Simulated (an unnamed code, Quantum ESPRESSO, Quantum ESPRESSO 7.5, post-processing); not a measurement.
**Screening and band shifts of honeycomb AlAs, 1 layer**

Aim: how honeycomb AlAs, 1 layer screens a field along its normal, and what the field does to its bands.

Main program and level: Quantum ESPRESSO 7.5; plane-wave DFT, LDA, GBRV ultrasoft pseudopotentials (geometry and cross-check by the unnamed code with PAW datasets; geometry under PBE).

Report form: the programs' logs are mostly left out.

### 1. The starting structure

The cell holds 2 atoms: 1 As and 1 Al. Cell: a = 4.070 Å, b = 4.070 Å, c = 17.500 Å, α = 90.0°, β = 90.0°, γ = 120.0°. It derives from AlAs. Vacuum lies along c.

This sheet is a model structure: its symmetry is held, and its stability is not tested here.

### 2. Geometry from the unnamed code

The geometry comes first, from a plane-wave PAW code, so that the later runs on this slab share one structure.

Input file input.yaml:

```yaml
crystal:
  lattice:
    - [4.07, 0.0, 0.0]
    - [-2.035, 3.5247233934, 0.0]
    - [0.0, 0.0, 17.5]
  atoms:
    - { symbol: As, position: [0.6666666667, 0.3333333333, 0.4857142857] }
    - { symbol: Al, position: [0.3333333333, 0.6666666667, 0.5142857143] }
kpoints:
  mp_grid: { grid: [12, 12, 1] }
hamiltonian:
  xc: pbe
scf:
  occupations: { method: fermi_dirac, width: 0.05 }
  convergence: { dr2_threshold: 1.0e-08 }
efield:
  axis: 3
  dipole_correction: true
  ramp_position: 0.97
  ramp_width: 0.04
relax:
  f_tol: 0.01
  cell: { fix: [c, alpha, beta] }
output:
  write_potential: true
  write_density: true
  volumetric_format: npy
```

Launch:

```bash
dft run input.yaml --threads 4 --pin off --max-ram 8192MiB --backend cpu --events-out ev --progress --plain --runs-dir out
```

The job ended after 5.9 s (4 threads of Intel Xeon 6975P-C (Granite Rapids), shared host; peak memory 0.54 GiB; 20 s of CPU time).

The steps of the relaxation:

| step | energy less that of the first step (eV) | largest force component (eV/Å) | pressure (GPa) | volume (Å³) |
| --- | --- | --- | --- | --- |
| 1 | 0.0000 | 0.1096 | -0.17 | 251.05 |
| 2 | -0.0032 | 0.0585 | -0.07 | 249.95 |
| 3 | -0.0044 | 0.0078 | 0.00 | 249.44 |
| 4* | -0.0043 | 0.0079 | 0.00 | 249.44 |

Relaxation steps marked * repeat the geometry before them on a plane-wave basis chosen anew for their cell, so energy and pressure can jump there.

Forces are held to the 6 operations that the run works with; a distortion that breaks them can't arise in this run.

```csv
cell as run,before,after,change
a (Å),4.070,4.057,-0.3 %
b (Å),4.070,4.057,-0.3 %
```

The atoms that moved most (Å, along periodic axes as changes of fractional coordinates times the final cell, across vacuum about the mean position):

```
atom     dx     dy      dz  length
 As1  0.000  0.000   0.027   0.027
 Al2  0.000  0.000  -0.027   0.027
```

Final coordinates:

```cif
data_structure
_symmetry_space_group_name_H-M 'P 1'
_symmetry_Int_Tables_number 1
_cell_length_a 4.0570
_cell_length_b 4.0570
_cell_length_c 17.5000
_cell_angle_alpha 90.000
_cell_angle_beta 90.000
_cell_angle_gamma 120.000
_cell_volume 249.44
loop_
_atom_site_label
_atom_site_type_symbol
_atom_site_fract_x
_atom_site_fract_y
_atom_site_fract_z
_atom_site_occupancy
As1 As 0.66667 0.33333 0.48727 1
Al2 Al 0.33333 0.66667 0.51273 1
```

This step gave:

| Property | Result |
| --- | --- |
| free energy | -5393.6076 eV |
| Fermi energy | -2.226 eV |
| gap by band count | 1.708 eV |
| symmetry operations | 6 |
| dipole along the normal | 0.06274 e·Å |
| vacuum level at the upper face over a Fermi level inside the gap | 3.912 eV |
| vacuum level at the lower face over a Fermi level inside the gap | 4.708 eV |

### 3. Self-consistent run: no field

The zero-field run is the reference. tefield and dipfield are on already, so that all runs share k-points and boundary.

Level of this step: plane-wave DFT, LDA, GBRV ultrasoft pseudopotentials (Quantum ESPRESSO 7.5).

Input file f0.in:

```
&control
  prefix = 'f0'
  outdir = './out'
  pseudo_dir = './pseudo'
  calculation = 'scf'
  tprnfor = .true.
  tefield = .true.
  dipfield = .true.
/
&system
  ibrav = 0
  nat = 2
  ntyp = 2
  ecutwfc = 40
  ecutrho = 200
  occupations = 'smearing'
  smearing = 'fd'
  degauss = 0.004
  edir = 3
  emaxpos = 0.97
  eopreg = 0.04
  eamp = 0.0
/
&electrons
  conv_thr = 1e-09
  mixing_beta = 0.4
  electron_maxstep = 120
  mixing_mode = 'plain'
/
ATOMIC_SPECIES
  As  74.9216  as_lda_v1.uspp.F.UPF
  Al  26.9815  al_lda_v1.uspp.F.UPF
CELL_PARAMETERS angstrom
  4.05696302590890 0.00000000000000 0.00000000000000
  -2.02848151295445 3.51343304265129 -0.00000000000000
  0.00000000000000 -0.00000000000000 17.50000000000000
ATOMIC_POSITIONS crystal
  As  0.666666666667 0.333333333333 0.487271288461
  Al  0.333333333333 0.666666666667 0.512728711539
K_POINTS automatic
  12 12 1 0 0 0
```

Launch:

```bash
OMP_NUM_THREADS=1 mpirun -n 4 pw.x -nk 4 -in f0.in > f0.out
```

Numbers from this step:

| Quantity | Value |
| --- | --- |
| free energy | -631.6600 eV |
| Fermi energy | -2.791 eV |
| dipole along the normal | 0.06296 e·Å |
| valence top, on the run's zero | -3.591 eV |
| conduction bottom, on the run's zero | -2.060 eV |
| gap by band count | 1.531 eV |

The run needed 10 iterations to bring the estimated error under 1e-09 Ry; the largest force on any atom, held or free, is 0.11 eV/Å.

### 4. Electrostatic potential

The vacuum level is read from the electrostatic potential (plot_num = 11), averaged over planes.

Input file f0.pot.in:

```
&inputpp
  prefix = 'f0'
  outdir = './out'
  filplot = 'f0.pot.dat'
  plot_num = 11
/
```

Launch:

```bash
OMP_NUM_THREADS=1 mpirun -n 4 pp.x -in f0.pot.in > f0.pot.out
```

Hardware: 4 MPI ranks.

Numbers from this step:

- slope of the potential above: 6.19e-5 eV/Å
- upper vacuum line continued to the top atoms, over the valence top: 5.001 eV
- slope of the potential below: -5.86e-5 eV/Å
- lower vacuum line continued to the bottom atoms, over the valence top: 5.801 eV
- vacuum level at the upper face over the valence top of the mesh: 5.002 eV
- vacuum level at the lower face over the valence top of the mesh: 5.801 eV

The vacuum is flat to 0.1 meV/Å, so its level is well defined. Inside the slab the curve depends on the local part of the pseudopotentials; only the vacuum level has a meaning of its own.

### 5. Bands along a path: no field

A bands run reads the converged density and follows the path given under K_POINTS.

f0.bands.in, as its differences from the input of step 3:

```diff
@@ -1,7 +1,6 @@
 &control
-  prefix = 'f0'
+  prefix = 'f0.bands'
   outdir = './out'
   pseudo_dir = './pseudo'
-  calculation = 'scf'
-  tprnfor = .true.
+  calculation = 'bands'
   tefield = .true.
@@ -22,8 +21,9 @@
   eamp = 0.0
+  nbnd = 10
 /
 &electrons
-  conv_thr = 1e-09
+  conv_thr = 1e-07
   mixing_beta = 0.4
   electron_maxstep = 120
-  mixing_mode = 'plain'
+  mixing_mode = 'local-TF'
 /
@@ -39,3 +39,7 @@
   Al  0.333333333333 0.666666666667 0.512728711539
-K_POINTS automatic
-  12 12 1 0 0 0
+K_POINTS crystal_b
+4
+  0.0000000000 0.0000000000 0.0000000000 14
+  0.5000000000 0.0000000000 0.0000000000 14
+  0.3333333333 0.3333333333 0.0000000000 14
+  0.0000000000 0.0000000000 0.0000000000 1
```

Launch:

```bash
cp -r out/f0.save out/f0.bands.save
cp out/f0.xml out/f0.bands.xml
OMP_NUM_THREADS=1 mpirun -n 4 pw.x -nk 4 -in f0.bands.in > f0.bands.out
```

Band numbers count within the set of bands kept for display. Electronic bands along the path, in eV, zero at the highest filled level of the SCF mesh; v1 is the highest filled band, c1 the lowest empty one:

| point | v3 | v2 | v1 | c1 | c2 | c3 | c4 |
| --- | --- | --- | --- | --- | --- | --- | --- |
| Γ | -2.07 | -0.58 | -0.58 | 1.53 | 3.71 | 4.67 | 4.67 |
| halfway | -3.43 | -1.36 | -1.21 | 2.59 | 3.61 | 5.18 | 5.79 |
| M | -5.16 | -1.68 | -0.37 | 1.93 | 2.41 | 6.29 | 6.87 |
| halfway | -5.06 | -2.58 | -0.21 | 2.13 | 3.76 | 5.76 | 6.81 |
| K | -4.97 | -3.25 | 0.00 | 2.10 | 4.94 | 6.18 | 6.85 |
| halfway | -3.73 | -1.76 | -1.17 | 3.13 | 4.30 | 4.45 | 5.46 |
| Γ | -2.07 | -0.58 | -0.58 | 1.53 | 3.71 | 4.67 | 4.67 |

Along this path the valence top lies at K and the conduction bottom at Γ.

### 6. SCF with pw.x: field 0.1 V/Å

eamp is the field in Hartree atomic units (1 a.u. = 51.42 V/Å). With dipfield on, it is the field in the vacuum beside an isolated sheet. The run starts from the density of the one before.

f1.in, as its differences from the input of step 3:

```diff
@@ -1,3 +1,3 @@
 &control
-  prefix = 'f0'
+  prefix = 'f1'
   outdir = './out'
@@ -21,3 +21,3 @@
   eopreg = 0.04
-  eamp = 0.0
+  eamp = 0.00194469
 /
@@ -28,2 +28,3 @@
   mixing_mode = 'plain'
+  startingpot = 'file'
 /
```

Launch:

```bash
cp -r out/f0.save out/f1.save
OMP_NUM_THREADS=1 mpirun -n 4 pw.x -nk 4 -in f1.in > f1.out
```

Numbers from this step:

* free energy: -631.6676 eV
* Fermi energy: -2.776 eV
* dipole along the normal: 0.08869 e·Å
* valence top, on the run's zero: -3.575 eV
* conduction bottom, on the run's zero: -2.045 eV
* gap by band count: 1.529 eV

The dipole goes from 0.0630 to 0.0887 e Å, 0.2573 e Å per V/Å.

### 7. Potential by pp.x

Input file f1.pot.in:

```
&inputpp
  prefix = 'f1'
  outdir = './out'
  filplot = 'f1.pot.dat'
  plot_num = 11
/
```

Launch:

```bash
OMP_NUM_THREADS=1 mpirun -n 4 pp.x -in f1.pot.in > f1.pot.out
```

This step gave:

| Quantity | Value |
| --- | --- |
| slope of the potential above | 0.1000 eV/Å |
| upper vacuum line continued to the top atoms, over the valence top | 4.857 eV |
| slope of the potential below | 0.09994 eV/Å |
| lower vacuum line continued to the bottom atoms, over the valence top | 5.939 eV |

The slope in the vacuum is 0.100 eV/Å for an applied 0.10 V/Å, as it should be.

### 8. Ground state: field 0.2 V/Å

f2.in, as its differences from the input of step 6:

```diff
@@ -1,3 +1,3 @@
 &control
-  prefix = 'f1'
+  prefix = 'f2'
   outdir = './out'
@@ -21,3 +21,3 @@
   eopreg = 0.04
-  eamp = 0.00194469
+  eamp = 0.00388938
 /
```

Launch:

```bash
cp -r out/f0.save out/f2.save
OMP_NUM_THREADS=1 mpirun -n 4 pw.x -nk 4 -in f2.in > f2.out
```

Numbers from this step:

```
free energy                          : -631.6777 eV
Fermi energy                         : -2.761 eV
dipole along the normal              : 0.1144 e·Å
valence top, on the run's zero       : -3.560 eV
conduction bottom, on the run's zero : -2.033 eV
gap by band count                    : 1.527 eV
```

The dipole goes from 0.0630 to 0.1144 e Å, 0.2572 e Å per V/Å.

### 9. Potential by pp.x

Input file f2.pot.in:

```
&inputpp
  prefix = 'f2'
  outdir = './out'
  filplot = 'f2.pot.dat'
  plot_num = 11
/
```

Launch:

```bash
OMP_NUM_THREADS=1 mpirun -n 4 pp.x -in f2.pot.in > f2.pot.out
```

Numbers from this step:

* slope of the potential above: 0.2000 eV/Å
* upper vacuum line continued to the top atoms, over the valence top: 4.715 eV
* slope of the potential below: 0.1999 eV/Å
* lower vacuum line continued to the bottom atoms, over the valence top: 6.079 eV

The slope in the vacuum is 0.200 eV/Å for an applied 0.20 V/Å, as it should be.

### 10. Bands along a path: field 0.2 V/Å

f2.bands.in, as its differences from the input of step 5:

```diff
@@ -1,3 +1,3 @@
 &control
-  prefix = 'f0.bands'
+  prefix = 'f2.bands'
   outdir = './out'
@@ -20,3 +20,3 @@
   eopreg = 0.04
-  eamp = 0.0
+  eamp = 0.00388938
   nbnd = 10
```

Launch:

```bash
cp -r out/f2.save out/f2.bands.save
cp out/f2.xml out/f2.bands.xml
OMP_NUM_THREADS=1 mpirun -n 4 pw.x -nk 4 -in f2.bands.in > f2.bands.out
```

Band numbers count within the set of bands kept for display. Electronic bands along the path, in eV, zero at the highest filled level of the SCF mesh; v1 is the highest filled band, c1 the lowest empty one:

```
  point     v3     v2     v1    c1    c2    c3    c4
      Γ  -2.06  -0.58  -0.58  1.53  3.83  4.67  4.67
halfway  -3.43  -1.35  -1.21  2.60  3.67  5.12  5.84
      M  -5.16  -1.67  -0.37  1.95  2.42  6.37  6.90
halfway  -5.06  -2.58  -0.20  2.15  3.77  5.79  6.83
      K  -4.97  -3.25   0.00  2.12  4.98  6.16  6.82
halfway  -3.73  -1.76  -1.16  3.17  4.29  4.46  5.47
      Γ  -2.06  -0.58  -0.58  1.53  3.83  4.67  4.67
```

Upper empty bands that drop with the field can be states of the vacuum, held by the sawtooth; they depend on the cell's width.

Along this path the valence top lies at K and the conduction bottom at Γ.

### 11. SCF with pw.x: field 0.3 V/Å

f3.in, as its differences from the input of step 8:

```diff
@@ -1,3 +1,3 @@
 &control
-  prefix = 'f2'
+  prefix = 'f3'
   outdir = './out'
@@ -21,3 +21,3 @@
   eopreg = 0.04
-  eamp = 0.00388938
+  eamp = 0.00583407
 /
```

Launch:

```bash
cp -r out/f0.save out/f3.save
OMP_NUM_THREADS=1 mpirun -n 4 pw.x -nk 4 -in f3.in > f3.out
```

Numbers from this step:

```
free energy                          : -631.6905 eV
Fermi energy                         : -2.749 eV
dipole along the normal              : 0.1402 e·Å
valence top, on the run's zero       : -3.546 eV
conduction bottom, on the run's zero : -2.022 eV
gap by band count                    : 1.525 eV
```

The dipole goes from 0.0630 to 0.1402 e Å, 0.2575 e Å per V/Å.

### 12. Potential by pp.x

Input file f3.pot.in:

```
&inputpp
  prefix = 'f3'
  outdir = './out'
  filplot = 'f3.pot.dat'
  plot_num = 11
/
```

Launch:

```bash
OMP_NUM_THREADS=1 mpirun -n 4 pp.x -in f3.pot.in > f3.pot.out
```

Read from the output:

```
slope of the potential above                                          : 0.3000 eV/Å
upper vacuum line continued to the top atoms, over the valence top    : 4.575 eV
slope of the potential below                                          : 0.2999 eV/Å
lower vacuum line continued to the bottom atoms, over the valence top : 6.221 eV
```

The slope in the vacuum is 0.300 eV/Å for an applied 0.30 V/Å, as it should be.

Each curve counts from the valence top of its own run.

The runs together. The potential energy by z:

```
z (Å)  potential at 0 V/Å (eV)  potential at 0.1 V/Å (eV)  potential at 0.2 V/Å (eV)  potential at 0.3 V/Å (eV)
    0                     5.60                       5.24                       4.89                       4.53
    1                     5.80                       5.19                       4.57                       3.96
    2                     5.80                       5.29                       4.77                       4.26
    3                     5.80                       5.39                       4.97                       4.56
    4                     5.80                       5.49                       5.17                       4.86
    5                     5.80                       5.58                       5.37                       5.16
    6                     5.76                       5.64                       5.53                       5.41
    7                     5.15                       5.12                       5.08                       5.05
    8                     2.34                       2.33                       2.33                       2.33
    9                    -2.90                      -2.90                      -2.89                      -2.89
   10                     2.64                       2.65                       2.66                       2.67
   11                     4.81                       4.88                       4.95                       5.02
   12                     4.99                       5.15                       5.31                       5.47
   13                     5.00                       5.26                       5.52                       5.78
   14                     5.00                       5.36                       5.72                       6.08
   15                     5.00                       5.46                       5.92                       6.38
   16                     5.00                       5.56                       6.12                       6.68
   17                     5.05                       5.62                       6.20                       6.78
```

### 13. Bands along a path: field 0.3 V/Å

f3.bands.in, as its differences from the input of step 10:

```diff
@@ -1,3 +1,3 @@
 &control
-  prefix = 'f2.bands'
+  prefix = 'f3.bands'
   outdir = './out'
@@ -20,3 +20,3 @@
   eopreg = 0.04
-  eamp = 0.00388938
+  eamp = 0.00583407
   nbnd = 10
```

Launch:

```bash
cp -r out/f3.save out/f3.bands.save
cp out/f3.xml out/f3.bands.xml
OMP_NUM_THREADS=1 mpirun -n 4 pw.x -nk 4 -in f3.bands.in > f3.bands.out
```

Band numbers count within the set of bands kept for display. The electronic bands at the labelled points (eV, zero at the highest filled level of the SCF mesh; v1 is the highest filled band, c1 the lowest empty one):

| point | v3 | v2 | v1 | c1 | c2 | c3 | c4 |
| --- | --- | --- | --- | --- | --- | --- | --- |
| Γ | -2.05 | -0.58 | -0.58 | 1.52 | 3.86 | 4.59 | 4.67 |
| halfway | -3.42 | -1.35 | -1.21 | 2.60 | 3.70 | 4.99 | 5.59 |
| M | -5.16 | -1.67 | -0.37 | 1.96 | 2.43 | 6.39 | 6.88 |
| halfway | -5.06 | -2.57 | -0.20 | 2.17 | 3.77 | 5.80 | 6.81 |
| K | -4.97 | -3.25 | 0.00 | 2.13 | 4.99 | 6.15 | 6.80 |
| halfway | -3.73 | -1.75 | -1.16 | 3.19 | 4.28 | 4.47 | 5.33 |
| Γ | -2.05 | -0.58 | -0.58 | 1.52 | 3.86 | 4.59 | 4.67 |

Upper empty bands that drop with the field can be states of the vacuum, held by the sawtooth; they depend on the cell's width.

Along this path the valence top lies at K and the conduction bottom at Γ.

### 14. Density by pp.x

plot_num = 0 writes the valence density.

Input file f0.rho.in:

```
&inputpp
  prefix = 'f0'
  outdir = './out'
  filplot = 'f0.rho.dat'
  plot_num = 0
/
```

Launch:

```bash
OMP_NUM_THREADS=1 mpirun -n 4 pp.x -in f0.rho.in > f0.rho.out
```

This step gave:

| Item | Value |
| --- | --- |
| electrons by integration | 8.000 e |

Mean over planes. Table of valence density, planar mean by z:

| z (Å) | valence density, planar mean (e/Å³) |
| --- | --- |
| 4.5 | 2.4e-5 |
| 5.0 | 1.0e-4 |
| 5.5 | 4.3e-4 |
| 6.0 | 0.00176 |
| 6.5 | 0.00703 |
| 7.0 | 0.0267 |
| 7.5 | 0.0929 |
| 8.0 | 0.207 |
| 8.5 | 0.278 |
| 9.0 | 0.262 |
| 9.5 | 0.160 |
| 10.0 | 0.0691 |
| 10.5 | 0.0232 |
| 11.0 | 0.00704 |
| 11.5 | 0.00200 |
| 12.0 | 5.4e-4 |
| 12.5 | 1.4e-4 |
| 13.0 | 3.7e-5 |
| 13.5 | 9.4e-6 |

Valence density in the ca plane at fractional y = 0.333, with atoms of As within 0.2 Å of it. It is the smooth field of the valence electrons, not physical close to the nuclei.

Ten steps, logarithmic in the rise over the least value, from '0' (0.0 e/Å³) to '9' (1.2 e/Å³), each cell a mean:
```
00000000000000001245777754210000000000000000
00000000000000001357888864310000000000000000
00000000000000001368797875310000000000000000
00000000000000001368797875310000000000000000
00000000000000001357878864310000000000000000
00000000000000001246788754210000000000000000
00000000000000000134566653210000000000000000
00000000000000000123455543210000000000000000
00000000000000000123455543210000000000000000
00000000000000000134566653210000000000000000
```
Columns run along c (17.5 Å), rows up along a (4.1 Å). Atoms in or near the plane, at fractional coordinates: As at (0.49, 0.67).

The density integrates to 8.000 electrons, as the 8 of the input ask.

### 15. Valence density

Input file f2.rho.in:

```
&inputpp
  prefix = 'f2'
  outdir = './out'
  filplot = 'f2.rho.dat'
  plot_num = 0
/
```

Launch:

```bash
OMP_NUM_THREADS=1 mpirun -n 4 pp.x -in f2.rho.in > f2.rho.out
```

### 16. Charge moved by a field of 0.2 V/Å

This step gave:

- largest charge moved across a plane: 0.001099 e/Å²
- dipole step: -0.6531 eV

The planar mean by z:

```csv
z (Å),planar mean (e/Å³)
2,1.5e-8
3,1.7e-7
4,1.9e-6
5,1.9e-5
6,1.4e-4
7,5.9e-4
8,2.7e-4
9,1.1e-4
10,-7.2e-4
11,-3.4e-4
12,-6.3e-5
13,-7.6e-6
14,-7.3e-7
15,-6.4e-8
```

Table of running integral, electrons below z by z:

z (Å), running integral, electrons below z (e/Å²) and a bar:
```
      3.0    0.00000 
      3.5    0.00000 
      4.0    0.00000 
      4.5    0.00000 
      5.0    0.00001 
      5.5    0.00003 #
      6.0    0.00008 ##
      6.5    0.00020 ######
      7.0    0.00044 ############
      7.5    0.00079 ######################
      8.0    0.00103 #############################
      8.5    0.00106 #############################
      9.0    0.00108 ##############################
      9.5    0.00104 #############################
     10.0    0.00074 #####################
     10.5    0.00040 ###########
     11.0    0.00018 #####
     11.5    0.00007 ##
     12.0    0.00003 #
     12.5    0.00001 
     13.0    0.00000 
     13.5    0.00000 
     14.0    0.00000 
     14.5    0.00000
```

(Part 1 of 2 ends here.)

[Logs are printed without paths, hosts, clocks, repeated set-up lines and the standing remarks that a program may print on its own settings, such as how far it seeks lower states.]

[Hosts, paths, dates, database ids (printed as entryN), source tags and the programs' standing remarks are cut or masked in the printed files.]

[Maps of the electrostatic potential energy from the unnamed code leave out the sawtooth potential of an applied field or a dipole correction, so their vacuum need not be flat; planar profiles and work functions include it.]
